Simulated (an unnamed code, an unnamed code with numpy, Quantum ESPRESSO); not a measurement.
# GeCl2 (invented, fluorite type): band edges in two programs, part 2 of 2

Wanted: the same band-edge quantities of GeCl2 (invented, fluorite type) from two programs at one cell.

Quantum ESPRESSO 7.5 and the unnamed code; DFT LDA, scalar-relativistic, plane waves, PseudoDojo norm-conserving pseudopotentials.

So far, gap (eV): step 4 (effective masses, Quantum ESPRESSO) 2.23; step 10 (effective masses, the unnamed code, LDA PseudoDojo norm-conserving) 2.23.

### 12. Deformation potentials, the unnamed code

This step gave:

* conduction volume potential: 1.922 eV, from the deepest semicore band
* valence volume potential: -0.812 eV, from the deepest semicore band
* C12: 27.8 GPa
* C44: 4.8 GPa
* Ξu of the Δ valleys: 3.93 eV, Herring-Vogt Xi_u of that conduction valley
* volume deformation potential of the gap: 2.734 eV, dE_gap/dlnV

Central differences at +-0.005; hydro per unit volume strain; trig: xy = yz = xz; mean over a degenerate set; potential at the nuclei: smooth potential under a Gaussian of 0.2 Å, mean over atoms; neither reference gives absolute potentials. Deformation, by row:

```
strain        band     point  kx (Å⁻¹)  ky (Å⁻¹)  kz (Å⁻¹)  dE/d(strain), from the electrostatic potential at the nuclei (eV)  the same from the deepest semicore band (eV)  lowest branch less the mean (eV)  highest branch less the mean (eV)
 hydro  conduction  Γ-X 0.42     0.413         0         0                                                              -0.44                                         1.922                                 -                                  -
 hydro     valence         L    -0.491     0.491    -0.491                                                             -3.174                                        -0.812                                 -                                  -
    zz  conduction  Γ-X 0.42     0.413         0         0                                                             -1.759                                         0.613                                 -                                  -
    zz  conduction  Γ-X 0.42         0         0     0.413                                                              2.171                                         4.543                                 -                                  -
    zz     valence         L    -0.491     0.491    -0.491                                                             -3.182                                         -0.81                                 -                                  -
  trig  conduction  Γ-X 0.42     0.413         0         0                                                             -0.008                                        -0.041                                 -                                  -
  trig     valence         L    -0.491     0.491    -0.491                                                              0.082                                          0.05                                 -                                  -
  trig     valence         L    -0.491    -0.491    -0.491                                                             -0.253                                        -0.285                                 -                                  -
```

One per cent more volume, by uniform scaling, moves the gap of 2.23 eV by +27 meV.

### 13. Zone-centre phonons and dielectric response, the unnamed code

The force constants come from the linear response of the density to a displacement.

This step: DFT LDA, scalar-relativistic, plane waves, PseudoDojo norm-conserving pseudopotentials (unnamed code).

The input, input.yaml:

```yaml
crystal:
  lattice:
    - [0.0, 3.197587237, 3.197587237]
    - [3.197587237, 0.0, 3.197587237]
    - [3.197587237, 3.197587237, 0.0]
  atoms:
    - { symbol: Ge, position: [0.0, 0.0, 0.0] }
    - { symbol: Cl, position: [0.25, 0.25, 0.25] }
    - { symbol: Cl, position: [0.75, 0.75, 0.75] }
kpoints:
  mp_grid: { grid: [6, 6, 6] }
hamiltonian:
  xc: lda
  pseudopotentials: { kind: nc, accuracy: standard }
scf:
  occupations: { method: fixed }
output:
  eigenvalues: true
basis:
  ecutwfc: 1061.24
phonons:
  method: dfpt
  dielectric: true
  rigid_motions: translations
```

Started as:

```console
> dft run input.yaml --threads 4 --pin off --max-ram 9216MiB --backend cpu --events-out ev --progress --plain --runs-dir out
```

Wall time 37 s (4 threads of Arm Neoverse V1, shared host); peak memory 1.1 GiB.

Numbers from this step:

* VBM k: -0.5, 0, 0
* CBM k: 0.1667, 0, 0.1667
* ε static absent: unstable_at_gamma
* point group: m-3m

ε∞:

```
6.37 0.00 0.00
0.00 6.37 0.00
0.00 0.00 6.37
```

Born charge (rows field, columns displacement) (e), principal values of the symmetric part by kind of site:

```csv
atom,atoms with these values,low,middle,high,mean
Ge1,1,4.07,4.07,4.07,4.07
Cl2,2,-2.04,-2.04,-2.04,-2.04
```

In full for Cl2:

```
-2.04  0.00  0.00
 0.00 -2.04  0.00
 0.00  0.00 -2.04
```

Transverse modes. Lines of the infrared spectrum (strongest = 100):

```
position (cm⁻¹)  label  IR intensity ((D/A)^2/amu), degenerate modes summed, relative
            -28    T1u                                                            100
            208    T2g                                                            0.0
```

The ε∞ is isotropic, 6.37. Mean Born charge (rows field, columns displacement): Ge1 4.07, Cl2 -2.04 e.

### 14. Outcome

```yaml
gap: 2.23 (Quantum ESPRESSO), 2.23 (unnamed code) eV
electron_conductivity_mass: 0.426 (Quantum ESPRESSO), 0.426 (unnamed code) mₑ
seebeck_n_type_1e19_cm_minus3_300_k: -342 (Quantum ESPRESSO), -342 (unnamed code) µV/K
seebeck_p_type_1e19_cm_minus3_300_k: 421 (Quantum ESPRESSO), 421 (unnamed code) µV/K
volume_deformation_potential_of_the_gap: 2.73 (Quantum ESPRESSO), 2.73 (unnamed code) eV
pressure_coefficient_of_the_gap: -47.2 (Quantum ESPRESSO), -47.2 (unnamed code) meV/GPa
bulk_modulus: 57.9 (Quantum ESPRESSO), 57.9 (unnamed code) GPa
c44: 4.7 (Quantum ESPRESSO), 4.8 (unnamed code) GPa
eps_infinity: 6.37 (Quantum ESPRESSO), 6.37 (unnamed code)
```

**Reading.** The gaps differ by 0 meV. Among the quantities of the table that exceed 0.2 in their units, and the masses, the largest relative difference is in the C44 (2.1 %), and the median over these 9 is 0.0 %. Both programs use PseudoDojo norm-conserving potentials at the same cutoff, so what differs comes mostly from numerical settings: meshes, grids and thresholds, strain sizes, and the steps for the masses, which are longer in Quantum ESPRESSO away from Γ. The dielectric responses stand on different k-meshes in the two programs, which bears on ε∞ and the Born charges. Potentials of a single edge depend on each program's reference level, so only differences of edges are ranked here. The runs shown took (CPU time) 3.2 min in the unnamed code, on shared hosts. The structure was relaxed in Quantum ESPRESSO beforehand. The strained runs behind the potentials are not shown. Semilocal functionals usually give gaps that are too small, and light masses that are too light along with them. Spin–orbit coupling is left out, which can shift and split bands of the heavier elements. The structure was built on a prototype and is not known to exist; its stability against other structures was not tested. A zone-centre mode is imaginary: this structure is unstable and would distort.

[Launcher and loader lines and one remark on files are left out of these logs.]

[Logs are printed without paths, hosts, clocks, repeated set-up lines and the standing remarks that a program may print on its own settings, such as how far it seeks lower states.]

[Hosts, paths, dates, database ids (printed as entryN), source tags and the programs' standing remarks are cut or masked in the printed files.]
